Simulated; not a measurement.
# Scatterers in a linear Co chain, part 2 of 6

Wanted: T(E), conductance and thermopower of the chain with each of a few defects.

DFT PBEsol, plane waves, PAW; relaxation of a chain's period (the session's first sound run).

So far. Step 2 (The relaxed wire): The cell's length comes to 2.123 Å with an absolute moment of 2.22 μB a cell.

## (3) The perfect wire

This step: DFT PBEsol, plane waves, PAW; channels and complex bands of a perfect chain.

At the relaxed period the Bloch states of the perfect chain are found at each energy: those that move forward count the open channels, and those that decay describe how a disturbance dies away inside the wire itself. An energy step of 0.035 eV is under the 0.039 eV that the program asks for its thermal average at 300 K.

File input.yaml:

```yaml
crystal:
  lattice:
    - [7.5, 0.0, 0.0]
    - [0.0, 7.5, 0.0]
    - [0.0, 0.0, 2.1231473408]
  atoms:
    - { symbol: Co, position: [0.5, 0.5, 0.0], spin: 2.02 }
magnetization:
  spin_polarized: true
kpoints:
  mp_grid: { grid: [1, 1, 38] }
scf:
  occupations: { method: fermi_dirac, width: 0.05 }
hamiltonian:
  xc: pbesol
output:
  transmission:
    e_range: [-2, 2]
    de: 0.035
    kmesh: [1, 1]
    reduced_basis: true
    leads: [[0, 0]]
```

On the command line:

```sh
dft run input.yaml --threads 4 --pin off --max-ram 8192MiB --backend cpu --events-out ev --progress --plain --runs-dir out
```

Numbers of over 12 decimals in the logs are rounded to 6 here.

Log:

```text
[...]
Crystal: 1 atoms, lattice volume = 119.427 Å³
Basis set: ecut = 420 eV, 2335 PW (Γ)
Bands: 14, of which v1, the nominal top of the filled ones, is band 9 counted from 1 (8 counted from 0)
Symmetry: 16 space group operations
[...]
k-points: 20 of 38
[...]
Starting moments: Σ|m| = 2.02 μB on 1 of 1 site
[...]
SCF iter   1: F=—  HF=-5088.324763 eV  |F-HF|=—  |Δ(HF+E_count)|=         —  Δρ=2.96e-2 (↑2.96e-2 ↓1.36e-2)  dr2=9.94e-1  dr2_m=4.15e-1  M=2.318 μB ∫|m|=2.330 μB  β_m=0.30  ethr=3.10e-3  ⟨swp⟩=5.3  Hψ=3277  notcnv=0
[...]
SCF iter   9: F=-5089.383656 eV  HF=-5089.383656 eV  |F-HF|=9.69e-10  |Δ(HF+E_count)|=   2.40e-8  Δρ=1.35e-6 (↑5.40e-7 ↓1.35e-6)  dr2=4.33e-10  dr2_m=6.56e-10  M=2.207 μB ∫|m|=2.230 μB  ethr=2.39e-11  ⟨swp⟩=3.5  Hψ=2506  notcnv=0
SCF 1 converged in 9 iterations: F = -5089.383656 eV  dr2 = 4.33e-10
[...]
transmission: 6 of 36 steps passed
transmission: 9 of 36 steps passed
[...]
transmission: 36 of 36 steps passed
SCF converged after 9 iterations
Magnetization: 2.2065 μB (9.6033 up, 7.3967 down)
Absolute magnetization: 2.2296 μB (∫|ρ↑−ρ↓|, with the PAW one-centre terms)
[...]
Per-site moments (μB) at R_I (Å): [(2.025748, 0.87579827808)]
Free energy (F): -5089.383656 eV
[...]
Internal energy: -5089.365100 eV  (E = F + TS)
E sigma→0 (E₀):  -5089.374378 eV
Entropy (-TS):   -0.018556 eV (-18.556 meV/atom)
Fermi energy:    -2.519520 eV
[...]
--- Band table (eV; the first three rows and the last of 40) ---
  k-point 0 ↑: bands = [... 5 lower, -5.0073, -5.0066, -4.8217, -3.2002, -3.2002, -0.4973, -0.4973, 1.7703, ... 1 higher]
  k-point 1 ↑: bands = [... 5 lower, -5.0028, -5.0021, -4.8065, -3.2371, -3.2371, -0.4533, -0.4533, 1.7925, ... 1 higher]
  k-point 2 ↑: bands = [... 5 lower, -4.9893, -4.9886, -4.7610, -3.3415, -3.3415, -0.3266, -0.3266, 1.8593, ... 1 higher]
  k-point 19 ↓: bands = [... 5 lower, -4.3841, -2.0906, -2.0877, -1.1893, 2.1106, 6.4612, 8.1814, 8.1814, ... 1 higher]
--- Transmission ---
  basis      : 497 plane waves across, 3 finite elements along
  points     : 1, standing for a mesh of 1 x 1
  filling    : by the input's occupations and mesh, since the crystals that have channels conduct as metals do. If one of these is a semiconductor, that mesh has misplaced its level
  energies   : 115 from -2.000000 to 1.990000 eV about the Fermi level, 0.035000 eV apart; the leads are filled to 0.000000 eV, and channels, transmission and decay are at -0.005000 eV
  crystal 0  : Co1, at the sites [0, 0], period 2.1231 Å: whole cells are its period
    offset         : up to 0.0000 Å between an atom of the period and one for which it stands
    filled         : 8.6 meV under the level at which it is neutral
    channels       : 1.000000e0 up, 6.000000e0 down
    conductance    : 4.8210e14 S/m² at 300 K; may be off by some 0.0 % by where its bands' edges are placed, 0.0 % from the distance to neutral
```

Elapsed: 18 s, on 4 threads of Arm Neoverse V1, shared host; peak memory 0.45 GiB.

Reading the cycles: dr2 is the Hartree energy of the density residual (eV), the measure of convergence; HF is the Harris–Foulkes estimate of the energy, which meets the free energy F at convergence.

Numbers from this step:

```
energy at zero smearing                                   : -5089.3744 eV
total moment                                              : 2.207 μB
absolute moment                                           : 2.230 μB
channels at the energy nearest the Fermi level, spin up   : 1
channels at the energy nearest the Fermi level, spin down : 6
conductance of the lead as this run defines it            : 3.500 G₀
band gap                                                  : 0 eV
```

The open channels of the lead by energy, zero at the Fermi level:

| energy (eV) | spin up | spin down |
| --- | --- | --- |
| -2.000 | 6 | 1 |
| -1.895 | 6 | 1 |
| -1.790 | 4 | 3 |
| -1.685 | 4 | 3 |
| -1.615 | 4 | 3 |
| -1.510 | 4 | 3 |
| -1.405 | 4 | 3 |
| -1.300 | 4 | 3 |
| -1.195 | 4 | 3 |
| -1.090 | 4 | 4 |
| -0.985 | 4 | 4 |
| -0.915 | 4 | 4 |
| -0.810 | 4 | 4 |
| -0.705 | 3 | 4 |
| -0.600 | 1 | 4 |
| -0.495 | 1 | 4 |
| -0.390 | 1 | 6 |
| -0.285 | 1 | 6 |
| -0.215 | 1 | 6 |
| -0.110 | 1 | 6 |
| -0.005 | 1 | 6 |
| 0.100 | 1 | 6 |
| 0.205 | 1 | 6 |
| 0.310 | 1 | 6 |
| 0.415 | 1 | 6 |
| 0.485 | 1 | 4 |
| 0.590 | 1 | 4 |
| 0.695 | 1 | 4 |
| 0.800 | 1 | 4 |
| 0.905 | 1 | 4 |
| 1.010 | 1 | 4 |
| 1.115 | 1 | 4 |
| 1.185 | 1 | 4 |
| 1.290 | 1 | 4 |
| 1.395 | 1 | 3 |
| 1.500 | 1 | 1 |
| 1.605 | 1 | 1 |
| 1.710 | 1 | 1 |
| 1.815 | 1 | 1 |
| 1.885 | 1 | 1 |

Spin up; the slowest values at each energy, most degenerate partners merged, listed up to 1.5 1/Å. Table of Im kz of the slowest decaying states by energy, zero at the Fermi level:

| energy (eV) | decay 1 (Å⁻¹) | decay 2 (Å⁻¹) | decay 3 (Å⁻¹) | decay 4 (Å⁻¹) |
| --- | --- | --- | --- | --- |
| -2.000 | 1.27 | 1.31 | 1.45 | - |
| -1.790 | 0.167 | 0.177 | 1.25 | 1.29 |
| -1.615 | 0.483 | 0.486 | 1.24 | 1.27 |
| -1.405 | 0.666 | 0.668 | 1.22 | 1.25 |
| -1.195 | 0.792 | 0.794 | 1.20 | 1.23 |
| -0.985 | 0.889 | 0.890 | 1.18 | 1.20 |
| -0.810 | 0.956 | 0.957 | 1.17 | 1.18 |
| -0.600 | 0.112 | 0.218 | 1.02 | 1.03 |
| -0.390 | 0.204 | 0.329 | 1.08 | 1.08 |
| -0.215 | 0.247 | 0.397 | 1.11 | 1.12 |
| -0.005 | 0.282 | 0.463 | 1.08 | 1.10 |
| 0.205 | 0.304 | 0.519 | 1.06 | 1.09 |
| 0.415 | 0.316 | 0.567 | 1.03 | 1.07 |
| 0.590 | 0.320 | 0.603 | 1.01 | 1.06 |
| 0.800 | 0.317 | 0.641 | 0.978 | 1.04 |
| 1.010 | 0.306 | 0.676 | 0.948 | 1.03 |
| 1.185 | 0.291 | 0.702 | 0.922 | 1.02 |
| 1.395 | 0.263 | 0.732 | 0.890 | 1.01 |
| 1.605 | 0.223 | 0.759 | 0.857 | 0.997 |
| 1.815 | 0.163 | 0.784 | 0.823 | 0.986 |

Spin down; the slowest values at each energy, most degenerate partners merged, listed up to 1.5 1/Å. The Im kz of the slowest decaying states by energy, zero at the Fermi level:

| energy (eV) | decay 1 (Å⁻¹) | decay 2 (Å⁻¹) | decay 3 (Å⁻¹) | decay 4 (Å⁻¹) |
| --- | --- | --- | --- | --- |
| -2.000 | 0.236 | 0.553 | 1.05 | 1.07 |
| -1.790 | 0.479 | 0.996 | 1.01 | 1.23 |
| -1.615 | 0.405 | 0.945 | 0.957 | 1.21 |
| -1.405 | 0.290 | 0.875 | 0.886 | 1.19 |
| -1.195 | 0.0404 | 0.792 | 0.803 | 1.17 |
| -0.985 | 0.691 | 0.701 | 1.15 | 1.22 |
| -0.810 | 0.583 | 0.594 | 1.13 | 1.20 |
| -0.600 | 0.397 | 0.411 | 1.11 | 1.17 |
| -0.390 | 1.08 | 1.15 | 1.32 | 1.48 |
| -0.215 | 1.06 | 1.13 | 1.30 | 1.47 |
| -0.005 | 1.04 | 1.10 | 1.27 | 1.45 |
| 0.205 | 1.02 | 1.08 | 1.25 | 1.43 |
| 0.415 | 0.997 | 1.05 | 1.22 | 1.41 |
| 0.590 | 0.389 | 0.392 | 0.978 | 1.03 |
| 0.800 | 0.574 | 0.576 | 0.956 | 0.997 |
| 1.010 | 0.698 | 0.699 | 0.935 | 0.967 |
| 1.185 | 0.778 | 0.780 | 0.919 | 0.942 |
| 1.395 | 0.135 | 0.859 | 0.860 | 0.900 |
| 1.605 | 0.0895 | 0.273 | 0.878 | 0.882 |
| 1.815 | 0.116 | 0.358 | 0.844 | 0.866 |

By hand: the program gives 4.8210 × 10^14 S/m² over the cell's cross-section of 56.25 Å² = 5.625 × 10^-19 m², so one cell conducts 2.712 × 10^-4 S. Divided by G0 = 2e²/h = 7.748 × 10^-5 S this is 3.50 G0, a resistance of 3.69 kΩ.

At the computed energy nearest the Fermi level there are 1 spin-up and 6 spin-down channels, and the thermal average gives 3.50 G₀.

## (4) Relaxation of the scattering region, 15 atoms

This step: DFT PBEsol, plane waves, PAW; relaxation of a junction in a chain, ends held.

System of this step: linear Co chain, F placed at the side, top site. The cell holds 15 atoms: 14 Co and 1 F. Cell: a = 7.500 Å, b = 7.500 Å, c = 29.724 Å, α = 90.0°, β = 90.0°, γ = 90.0°. Regions: held atoms, 7 atoms (7 Co); free atoms, 8 atoms (7 Co and 1 F). Vacuum lies along a and b. The structure's axis is c.

8 atoms at the defect are free to relax, while 7 stay where the perfect chain has them, so that the ends still repeat as a lead.

File input.yaml:

```yaml
crystal:
  lattice:
    - [7.5, 0.0, 0.0]
    - [0.0, 7.5, 0.0]
    - [0.0, 0.0, 29.7240627711]
  atoms:
    - { symbol: Co, position: [0.5, 0.5, 0.0], spin: 2.02 }
    - { symbol: Co, position: [0.5, 0.5, 0.071428571], spin: 2.02 }
    - { symbol: Co, position: [0.5, 0.5, 0.142857143], spin: 2.02 }
    - { symbol: Co, position: [0.5, 0.5, 0.214285714], spin: 2.02 }
    - { symbol: Co, position: [0.5, 0.5, 0.285714286], spin: 2.02 }
    - { symbol: Co, position: [0.5, 0.5, 0.357142857], spin: 2.02 }
    - { symbol: Co, position: [0.5, 0.5, 0.428571429], spin: 2.02 }
    - { symbol: Co, position: [0.5, 0.5, 0.5], spin: 2.02 }
    - { symbol: Co, position: [0.5, 0.5, 0.571428571], spin: 2.02 }
    - { symbol: Co, position: [0.5, 0.5, 0.642857143], spin: 2.02 }
    - { symbol: Co, position: [0.5, 0.5, 0.714285714], spin: 2.02 }
    - { symbol: Co, position: [0.5, 0.5, 0.785714286], spin: 2.02 }
    - { symbol: Co, position: [0.5, 0.5, 0.857142857], spin: 2.02 }
    - { symbol: Co, position: [0.5, 0.5, 0.928571429], spin: 2.02 }
    - { symbol: F, position: [0.5, 0.73668, 0.5] }
magnetization:
  spin_polarized: true
kpoints:
  mp_grid: { grid: [1, 1, 3] }
scf:
  occupations: { method: fermi_dirac, width: 0.05 }
hamiltonian:
  xc: pbesol
relax:
  constraints: [{ sites: [0, 1, 2, 3, 11, 12, 13] }]
  f_tol: 0.03
  max_steps: 40
```

Log:

```text
[...]
Crystal: 15 atoms, lattice volume = 1671.979 Å³
Basis set: ecut = 420 eV, 32699 PW (Γ), exchange–correlation on 108×108×400 points (8 copies of the dense FFT grid, shifted against one another)
Bands: 164, of which v1, the nominal top of the filled ones, is band 123 counted from 1 (122 counted from 0)
Symmetry: 4 space group operations
[...]
k-points: 2 of 3
[...]
Starting moments: Σ|m| = 28.28 μB on 14 of 15 sites
[...]
SCF iter   1: F=—  HF=-72035.805408 eV  |F-HF|=—  |Δ(HF+E_count)|=         —  Δρ=3.05e-2 (↑3.05e-2 ↓1.40e-2)  dr2=1.84e1  dr2_m=5.20e0  M=32.349 μB ∫|m|=32.424 μB  β_m=0.30  ethr=3.10e-3  ⟨swp⟩=7.5  Hψ=2724  notcnv=0  defer=21
[...]
SCF iter  12: F=-72052.643286 eV  HF=-72052.643293 eV  |F-HF|=7.02e-6  |Δ(HF+E_count)|=   9.44e-6  Δρ=2.33e-5 (↑1.69e-5 ↓2.33e-5)  dr2=1.04e-5  dr2_m=2.65e-6  M=31.103 μB ∫|m|=31.510 μB  ethr=6.54e-9  ⟨swp⟩=2.0  Hψ=1999  notcnv=0
SCF 1 converged in 12 iterations: F = -72052.643286 eV  dr2 = 1.04e-5
[...]
relax step   1: F+E_penalty+E_count = -72052.64328572 eV  Δ(F+E_penalty+E_count) = +0.000e0 eV  max|allowed force component| = 4.927e-1 eV/Å  Δτ_max = 0.0000 Å  (12 SCF iters, dr2 threshold 2.25e-5 eV, accepted)
[...]
Starting moments: Σ|m| = 28.28 μB on 14 of 15 sites; this step starts from the density that it was given
[...]
SCF iter   8: F=-72052.671520 eV  HF=-72052.671527 eV  |F-HF|=7.72e-6  |Δ(HF+E_count)|=   2.42e-7  Δρ=1.79e-5 (↑5.04e-6 ↓1.79e-5)  dr2=8.58e-6  dr2_m=8.37e-7  M=31.094 μB ∫|m|=31.499 μB  ethr=5.53e-9  ⟨swp⟩=2.2  Hψ=1893  notcnv=0
SCF 2 converged in 8 iterations: F = -72052.671520 eV  dr2 = 8.58e-6
relax step   2: F+E_penalty+E_count = -72052.67151972 eV  Δ(F+E_penalty+E_count) = -2.823e-2 eV  max|allowed force component| = 4.142e-1 eV/Å  Δτ_max = 0.0737 Å  (8 SCF iters, dr2 threshold 1.52e-5 eV, accepted)
SCF iter   1: F=—  HF=-72052.543333 eV  |F-HF|=—  |Δ(HF+E_count)|=         —  Δρ=8.18e-3 (↑5.60e-3 ↓8.18e-3)  dr2=4.14e-1  dr2_m=4.18e-1  M=31.013 μB ∫|m|=31.435 μB  β_m=0.30  ethr=1.96e-3  ⟨swp⟩=5.2  Hψ=1805  notcnv=0  defer=51
[...]
SCF iter   9: F=-72052.756167 eV  HF=-72052.756172 eV  |F-HF|=4.55e-6  |Δ(HF+E_count)|=   6.79e-7  Δρ=1.50e-5 (↑3.76e-6 ↓1.50e-5)  dr2=5.51e-6  dr2_m=6.42e-7  M=31.074 μB ∫|m|=31.480 μB  ethr=3.47e-9  ⟨swp⟩=2.2  Hψ=2052  notcnv=0
SCF 3 converged in 9 iterations: F = -72052.756167 eV  dr2 = 5.51e-6
[...]
relax step   3: F+E_penalty+E_count = -72052.75616740 eV  Δ(F+E_penalty+E_count) = -8.465e-2 eV  max|allowed force component| = 2.211e-1 eV/Å  Δτ_max = 0.1949 Å  (9 SCF iters, dr2 threshold 1.07e-5 eV, accepted)
[... from here on, the SCF cycles and remarks between the steps are left out ...]
relax step   4: F+E_penalty+E_count = -72052.85101143 eV  Δ(F+E_penalty+E_count) = -9.484e-2 eV  max|allowed force component| = 3.250e-1 eV/Å  Δτ_max = 0.1951 Å  (9 SCF iters, dr2 threshold 1.39e-5 eV, accepted)
relax step   5: F+E_penalty+E_count = -72052.96261594 eV  Δ(F+E_penalty+E_count) = -1.116e-1 eV  max|allowed force component| = 4.982e-1 eV/Å  Δτ_max = 0.1923 Å  (9 SCF iters, dr2 threshold 3.01e-5 eV, accepted)
relax step   6: F+E_penalty+E_count = -72053.09836423 eV  Δ(F+E_penalty+E_count) = -1.357e-1 eV  max|allowed force component| = 3.583e-1 eV/Å  Δτ_max = 0.2000 Å  (8 SCF iters, dr2 threshold 1.00e-4 eV, accepted)
relax step   7: F+E_penalty+E_count = -72053.16371676 eV  Δ(F+E_penalty+E_count) = -6.535e-2 eV  max|allowed force component| = 4.215e-1 eV/Å  Δτ_max = 0.1962 Å  (9 SCF iters, dr2 threshold 6.64e-5 eV, accepted)
relax step   8: F+E_penalty+E_count = -72053.30302299 eV  Δ(F+E_penalty+E_count) = -1.393e-1 eV  max|allowed force component| = 2.675e-1 eV/Å  Δτ_max = 0.2000 Å  (9 SCF iters, dr2 threshold 9.19e-5 eV, accepted)
relax step   9: F+E_penalty+E_count = -72053.34226153 eV  Δ(F+E_penalty+E_count) = -3.924e-2 eV  max|allowed force component| = 4.063e-1 eV/Å  Δτ_max = 0.1951 Å  (10 SCF iters, dr2 threshold 2.88e-5 eV, accepted)
relax step  10: F+E_penalty+E_count = -72053.38660107 eV  Δ(F+E_penalty+E_count) = -4.434e-2 eV  max|allowed force component| = 4.014e-1 eV/Å  Δτ_max = 0.1916 Å  (8 SCF iters, dr2 threshold 6.65e-5 eV, accepted)
relax step  11: F+E_penalty+E_count = -72053.41178497 eV  Δ(F+E_penalty+E_count) = -2.518e-2 eV  max|allowed force component| = 3.028e-1 eV/Å  Δτ_max = 0.1252 Å  (8 SCF iters, dr2 threshold 1.00e-4 eV, accepted)
relax step  12: F+E_penalty+E_count = -72053.41667009 eV  Δ(F+E_penalty+E_count) = -4.885e-3 eV  max|allowed force component| = 9.302e-2 eV/Å  Δτ_max = 0.0939 Å  (8 SCF iters, dr2 threshold 5.22e-5 eV, accepted)
SCF iter   1: F=—  HF=-72053.403081 eV  |F-HF|=—  |Δ(HF+E_count)|=         —  Δρ=2.07e-3 (↑1.50e-3 ↓2.07e-3)  dr2=1.64e-2  dr2_m=4.05e-2  M=30.883 μB ∫|m|=31.816 μB  β_m=0.30  ethr=1.43e-4  ⟨swp⟩=4.0  Hψ=1318  notcnv=0  defer=68
[...]
SCF iter  11: F=-72053.420058 eV  HF=-72053.420058 eV  |F-HF|=6.38e-8  |Δ(HF+E_count)|=   2.49e-9  Δρ=2.06e-6 (↑3.79e-7 ↓2.06e-6)  dr2=7.15e-8  dr2_m=1.38e-8  M=30.884 μB ∫|m|=31.805 μB  ethr=3.52e-11  ⟨swp⟩=2.0  Hψ=1809  notcnv=0
SCF 13 converged in 11 iterations: F = -72053.420058 eV  dr2 = 7.15e-8
relax step  13: F+E_penalty+E_count = -72053.42005757 eV  Δ(F+E_penalty+E_count) = -3.387e-3 eV  max|allowed force component| = 1.749e-2 eV/Å  Δτ_max = 0.0363 Å  (11 SCF iters, accepted)
SCF converged after 11 iterations
Magnetization: 30.8840 μB (137.9420 up, 107.0580 down)
Absolute magnetization: 31.8084 μB (∫|ρ↑−ρ↓|, with the PAW one-centre terms)
[...]
Per-site moments (μB) at R_I (Å): [(2.015271, 0.875798), (2.018430, 0.875798), (2.034646, 0.875798), (2.031125, 0.875798), (2.003909, 0.888786), (1.991307, 0.880519), (2.039572, 0.880519), (1.896607, 0.726327), (2.039572, 0.880519), (1.991307, 0.880519), (2.003909, 0.888786), (2.031125, 0.875798), (2.034646, 0.875798), (2.018430, 0.875798), (0.140469, 0.726327)]
Free energy (F): -72053.420058 eV
[...]
Internal energy: -72053.284148 eV  (E = F + TS)
E sigma→0 (E₀):  -72053.352103 eV
Entropy (-TS):   -0.135910 eV (-9.061 meV/atom)
Fermi energy:    -2.305526 eV
[...]
--- Forces (eV/Å), atoms counted from 1 ---
  atom   1  Co     0.00000000    -0.00296355     0.00000000
  atom   2  Co     0.00000000    -0.00510638    -0.06420348
  atom   3  Co     0.00000000     0.03553880     0.44073479
  atom   4  Co     0.00000000    -0.02617769     0.79342343
  atom   5  Co    -0.00000000     0.00044153     0.00512380
  atom   6  Co     0.00000000    -0.01243146     0.00190594
  atom   7  Co     0.00000000     0.01748512    -0.01181448
  atom   8  Co     0.00000000    -0.00140204     0.00000000
  atom   9  Co     0.00000000     0.01748512     0.01181448
  atom  10  Co     0.00000000    -0.01243146    -0.00190594
  atom  11  Co    -0.00000000     0.00044153    -0.00512380
  atom  12  Co    -0.00000000    -0.02617769    -0.79342343
  atom  13  Co     0.00000000     0.03553880    -0.44073479
  atom  14  Co     0.00000000    -0.00510638     0.06420348
  atom  15  F      0.00000000    -0.01519489     0.00000000
  max |Σ_I F_I| component: 6.06e-5 eV/Å
--- Relaxed structure (13 steps of the walk, 13 accepted, 0 SCFs on fresh bases) ---
  F+E_penalty+E_count = -72053.42005757 eV   max|allowed force component| = 1.749e-2 eV/Å
  atoms:
    - { symbol: Co, position: [0.5, 0.5, 0.0] }
    - { symbol: Co, position: [0.5, 0.5, 0.071429] }
    - { symbol: Co, position: [0.5, 0.5, 0.142857143] }
    - { symbol: Co, position: [0.5, 0.5, 0.214286] }
    - { symbol: Co, position: [0.5, 0.574110, 0.292325] }
    - { symbol: Co, position: [0.5, 0.433985, 0.355606] }
    - { symbol: Co, position: [0.5, 0.564632, 0.419406] }
    - { symbol: Co, position: [0.5, 0.539800, 0.5] }
    - { symbol: Co, position: [0.5, 0.564632, 0.580594] }
    - { symbol: Co, position: [0.5, 0.433985, 0.644394] }
    - { symbol: Co, position: [0.5, 0.574110, 0.707675] }
    - { symbol: Co, position: [0.5, 0.5, 0.785714] }
    - { symbol: Co, position: [0.5, 0.5, 0.857142857] }
    - { symbol: Co, position: [0.5, 0.5, 0.928571429] }
    - { symbol: F, position: [0.5, 0.774572, 0.5] }
```

Run time: 9.9 min. Hardware: 4 threads; peak memory 4.1 GiB.

The steps of the relaxation:

| step | energy less that of the first step (eV) | largest force component (eV/Å) |
| --- | --- | --- |
| 1 | 0.0000 | 0.4927 |
| 2 | -0.0282 | 0.4142 |
| 3 | -0.1129 | 0.2211 |
| 4 | -0.2077 | 0.3250 |
| 5 | -0.3193 | 0.4982 |
| 6 | -0.4551 | 0.3583 |
| 7 | -0.5204 | 0.4215 |
| 8 | -0.6597 | 0.2675 |
| 9 | -0.6990 | 0.4063 |
| 10 | -0.7433 | 0.4014 |
| 11 | -0.7685 | 0.3028 |
| 12 | -0.7734 | 0.0930 |
| 13 | -0.7768 | 0.0175 |

Forces are held to the 4 operations that the run works with; a distortion that breaks them can't arise in this run.

The atoms that moved most (Å):

| atom | dx | dy | dz | length |
| --- | --- | --- | --- | --- |
| Co11 | 0.000 | 0.556 | -0.197 | 0.590 |
| Co5 | 0.000 | 0.556 | 0.197 | 0.590 |
| Co9 | 0.000 | 0.485 | 0.272 | 0.556 |
| Co7 | 0.000 | 0.485 | -0.272 | 0.556 |
| Co10 | 0.000 | -0.495 | 0.046 | 0.497 |
| Co6 | 0.000 | -0.495 | -0.046 | 0.497 |
| Co8 | 0.000 | 0.298 | 0.000 | 0.298 |
| F15 | 0.000 | 0.284 | 0.000 | 0.284 |

Numbers from this step:

| Property | Result |
| --- | --- |
| energy at zero smearing | -72053.3521 eV |
| total moment | 30.88 μB |
| absolute moment | 31.81 μB |

Site moment by atom:

| atom | site moment (μB) |
| --- | --- |
| Co1 | 2.02 |
| Co2 | 2.02 |
| Co3 | 2.03 |
| Co4 | 2.03 |
| Co5 | 2.00 |
| Co6 | 1.99 |
| Co7 | 2.04 |
| Co8 | 1.90 |
| Co9 | 2.04 |
| Co10 | 1.99 |
| Co11 | 2.00 |
| Co12 | 2.03 |
| Co13 | 2.03 |
| Co14 | 2.02 |
| F15 | 0.14 |

The largest force component on a free atom ends at 0.017 eV/Å, under the limit of 0.03. F ends nearest to Co at 1.76 Å; its sphere holds +0.14 μB. 6 atoms of the wire itself, hydrogen apart, moved by over 0.45 Å, up to 0.59 Å.

(Continued in part 3 of 6.)

[Logs are printed without paths, hosts, clocks, repeated set-up lines and the standing remarks that a program may print on its own settings, such as how far it seeks lower states.]

[Hosts, paths, dates, database ids (printed as entryN), source tags and the programs' standing remarks are cut or masked in the printed files.]
